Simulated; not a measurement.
# How fast states decay through KRb2Na2Cl5, part 2 of 2

Aim: relax a made-up compound, KRb2Na2Cl5, and see how good a tunnel barrier it would be. It is built by putting Rb for part of the Na in the KNa4Cl5 structure of space group Immm, with the volume rescaled by atomic radii. The parent structure comes from the Materials Project.

r2SCAN DFT, plane waves, PAW files (the session's first sound run).

So far. Step 5 (Decay over the two-dimensional zone): The least value on the mesh is 0.408 Å⁻¹ at +2.75 eV. At that energy the listed points give about 0.408 Å⁻¹ by interpolation, so the mesh holds no clearly slower state. Step 6 (Band edges at another level, cutoff 420 eV): The searched edges give 4.69 eV, as on the mesh.

The structure was built from a prototype and need not be the compound's stable phase.

## (7) Complex bands at another level, cutoff 420 eV

This step: PBEsol DFT, plane waves, PAW files; complex bands by layer matching along the plane's normal.

The complex bands at that level, over its own gap, at (0, 0) and (0.5, 0).

input.yaml reads:

```yaml
crystal:
  lattice:
    - [6.315615396, 0.0, 0.0]
    - [0.0, 4.231957832, 0.0]
    - [3.157807698, 2.115978916, 11.052691603]
  atoms:
    - { symbol: K, position: [0.0104418484, 0.0104418484, 0.9791163032] }
    - { symbol: Na, position: [0.6026215547, 0.6026215547, 0.7947568906] }
    - { symbol: Na, position: [0.1935891432, 0.1935891432, 0.6128217136] }
    - { symbol: Rb, position: [0.7928889581, 0.7928889581, 0.4142220838] }
    - { symbol: Rb, position: [0.4006300744, 0.4006300744, 0.1987398512] }
    - { symbol: Cl, position: [0.9062428742, 0.4062428742, 0.1875142516] }
    - { symbol: Cl, position: [0.684592077, 0.184592077, 0.630815846] }
    - { symbol: Cl, position: [0.2843874789, 0.7843874789, 0.4312250422] }
    - { symbol: Cl, position: [0.5137559848, 0.0137559848, 0.9724880304] }
    - { symbol: Cl, position: [0.1108500061, 0.6108500061, 0.7782999878] }
kpoints:
  mp_grid: { grid: [6, 6, 6] }
scf:
  occupations: { method: fixed }
hamiltonian:
  xc: pbesol
output:
  eigenvalues: true
  transmission:
    leads: [[0, 0]]
    kpoints: [[0.0, 0.0], [0.5, 0.0]]
    e_range: [-1.0, 5.69]
    de: 0.17
```

Started as:

```bash
> dft run input.yaml --threads 2 --pin off --max-ram 4096MiB --backend cpu --events-out ev --progress --plain --runs-dir out
```

Wall time 2.1 min (2 threads of Arm Neoverse V1, shared host); peak memory 1 GiB; 3.6 min of CPU time.

Numbers from this step:

```yaml
level_to_which_the_leads_are_filled: 2.343 eV from the Fermi level
decay_constant_at_the_filling_level_zone_centre: 0.3714 Å⁻¹
decay_constant_at_the_filling_level_slowest_listed_point: 0.3713 Å⁻¹
```

K parallel (0, 0); values up to 1.5 1/Å, a degenerate pair printed once or twice; energies at which all values exceed this have no row. Im kz of the slowest decaying states against energy, zero at the highest filled level on the SCF mesh:

| energy (eV) | decay 1 (Å⁻¹) | decay 2 (Å⁻¹) | decay 3 (Å⁻¹) | decay 4 (Å⁻¹) |
| --- | --- | --- | --- | --- |
| -1.00 | 0.403 | 0.689 | 1.11 | 1.19 |
| -0.66 | 0.00584 | 0.0904 | 0.483 | 0.512 |
| -0.32 | 0.0186 | 0.211 | 1.06 | 1.14 |
| 0.02 | 0.121 | 0.230 | 0.255 | 0.319 |
| 0.36 | 0.247 | 0.339 | 0.553 | 0.632 |
| 0.70 | 0.305 | 0.390 | 0.650 | 0.691 |
| 1.04 | 0.339 | 0.424 | 0.707 | 0.728 |
| 1.38 | 0.360 | 0.447 | 0.744 | 0.752 |
| 1.72 | 0.371 | 0.463 | 0.768 | 0.769 |
| 2.06 | 0.375 | 0.472 | 0.777 | 0.786 |
| 2.40 | 0.371 | 0.477 | 0.782 | 0.797 |
| 2.57 | 0.367 | 0.478 | 0.783 | 0.801 |
| 2.91 | 0.354 | 0.477 | 0.782 | 0.805 |
| 3.25 | 0.334 | 0.473 | 0.777 | 0.787 |
| 3.59 | 0.305 | 0.464 | 0.754 | 0.771 |
| 3.93 | 0.264 | 0.452 | 0.718 | 0.761 |
| 4.27 | 0.204 | 0.436 | 0.681 | 0.750 |
| 4.61 | 0.0910 | 0.415 | 0.640 | 0.736 |
| 4.95 | 0.388 | 0.597 | 0.711 | 0.720 |
| 5.29 | 0.0109 | 0.351 | 0.550 | 0.673 |
| 5.63 | 0.297 | 0.500 | 0.635 | 0.670 |

K parallel (0.5, 0); values up to 1.5 1/Å, a degenerate pair printed once or twice; energies at which all values exceed this have no row. Im kz of the slowest decaying states against energy, zero at the highest filled level on the SCF mesh:

| energy (eV) | decay 1 (Å⁻¹) | decay 2 (Å⁻¹) | decay 3 (Å⁻¹) | decay 4 (Å⁻¹) |
| --- | --- | --- | --- | --- |
| -1.00 | 0.0398 | 0.678 | 0.730 | 1.22 |
| -0.66 | 0.263 | 0.504 | 0.517 | 1.19 |
| -0.49 | 0.126 | 0.328 | 0.567 | 1.18 |
| -0.15 | 0.0453 | 0.254 | 0.634 | 1.16 |
| 0.02 | 0.229 | 0.446 | 0.716 | 1.15 |
| 0.36 | 0.327 | 0.593 | 0.797 | 1.13 |
| 0.53 | 0.356 | 0.636 | 0.822 | 1.12 |
| 0.87 | 0.396 | 0.693 | 0.856 | 1.10 |
| 1.04 | 0.411 | 0.713 | 0.868 | 1.09 |
| 1.38 | 0.432 | 0.743 | 0.885 | 1.07 |
| 1.72 | 0.446 | 0.763 | 0.895 | 1.04 |
| 1.89 | 0.451 | 0.770 | 0.899 | 1.03 |
| 2.23 | 0.456 | 0.780 | 0.903 | 1.00 |
| 2.40 | 0.457 | 0.784 | 0.905 | 0.989 |
| 2.74 | 0.456 | 0.787 | 0.906 | 0.960 |
| 2.91 | 0.454 | 0.787 | 0.906 | 0.944 |
| 3.25 | 0.447 | 0.785 | 0.906 | 0.909 |
| 3.59 | 0.436 | 0.780 | 0.873 | 0.904 |
| 3.76 | 0.429 | 0.777 | 0.854 | 0.902 |
| 4.10 | 0.412 | 0.768 | 0.815 | 0.896 |
| 4.27 | 0.401 | 0.763 | 0.795 | 0.892 |
| 4.61 | 0.377 | 0.751 | 0.754 | 0.881 |
| 4.78 | 0.362 | 0.732 | 0.744 | 0.874 |
| 5.12 | 0.327 | 0.687 | 0.729 | 0.857 |
| 5.29 | 0.305 | 0.663 | 0.721 | 0.847 |
| 5.63 | 0.248 | 0.610 | 0.702 | 0.825 |

At the listed wavevectors the last open channel is at -0.15 eV and the next at +4.78 eV on the grid. At +2.40 eV, the grid energy nearest the filling level (the middle of the gap on the SCF mesh), the slowest state at the listed wavevectors decays with κ = 0.371 Å⁻¹, its amplitude falling by e over 2.7 Å; the first such run, plane (001), gave 0.407 Å⁻¹.

## (8) A check of the settings

This step: r2SCAN DFT, plane waves, PAW files; complex bands by layer matching along the plane's normal; changed: output.transmission.leads = [[0, 5], [1, 9]], scf.max_iter = 75.

This run repeats an earlier one, its twin (the complex run, plane (001)), with two settings changed (output.transmission.leads, scf.max_iter; files written aside). The setting was drawn as a possible misstep, on purpose. Where the input is shown as a difference, that is against the step before, not the twin.

input.yaml: that of step 7 with these lines changed.

```diff
@@ -20,4 +20,5 @@
   occupations: { method: fixed }
+  max_iter: 75
 hamiltonian:
-  xc: pbesol
+  xc: r2scan
 output:
@@ -25,5 +26,5 @@
   transmission:
-    leads: [[0, 0]]
+    leads: [[0, 5], [1, 9]]
     kpoints: [[0.0, 0.0], [0.5, 0.0]]
-    e_range: [-1.0, 5.69]
-    de: 0.17
+    e_range: [-1.0, 6.51]
+    de: 0.19
```

Run time: 0.22 s. Hardware: 2 threads; peak memory 0.1 GiB.

The input was rejected at the start.

The program's message: “Error: inconsistent input (output.transmission.leads, crystal): the sites of the lead [0, 5] differ in their species, or no multiple of their step up to half the cell repeats the moments and Hubbard p …”

The change that led to it: output.transmission.leads = [[0, 5], [1, 9]].

## (9) Summary of results

```json
{
 "band gap": "5.51 eV",
 "least decay constant at mid-gap, normal to (001)": "0.407 Å⁻¹",
 "least decay constant on a mesh, normal to (001)": "0.408 Å⁻¹",
 "least decay constant, PBEsol": "0.371 Å⁻¹"
}
```

In words: With r2SCAN, the slowest decay at the wavevectors tried is κ = 0.407 Å⁻¹, normal to (001). Through such a film the transmission near mid-gap falls as exp(−2κd), a factor of ten every 2.8 Å. A free electron under a barrier of half the gap would need a mass of 0.23 mₑ to decay at this rate. With PBEsol the gap goes from 5.51 to 4.69 eV and the decay constant, over the first 2 listed wavevectors, from 0.407 to 0.371 Å⁻¹. The compound is made up by substitution; its stability against other phases and against distortions of the cell's symmetry was not tested. r2SCAN still narrows gaps, if less than LDA and GGA do, so real decay constants are likely larger.

[Logs are printed without paths, hosts, clocks, repeated set-up lines and the standing remarks that a program may print on its own settings, such as how far it seeks lower states.]

[Hosts, paths, dates, database ids (printed as entryN), source tags and the programs' standing remarks are cut or masked in the printed files.]

[New means built here by substitution; the compound itself may be known and measured.]
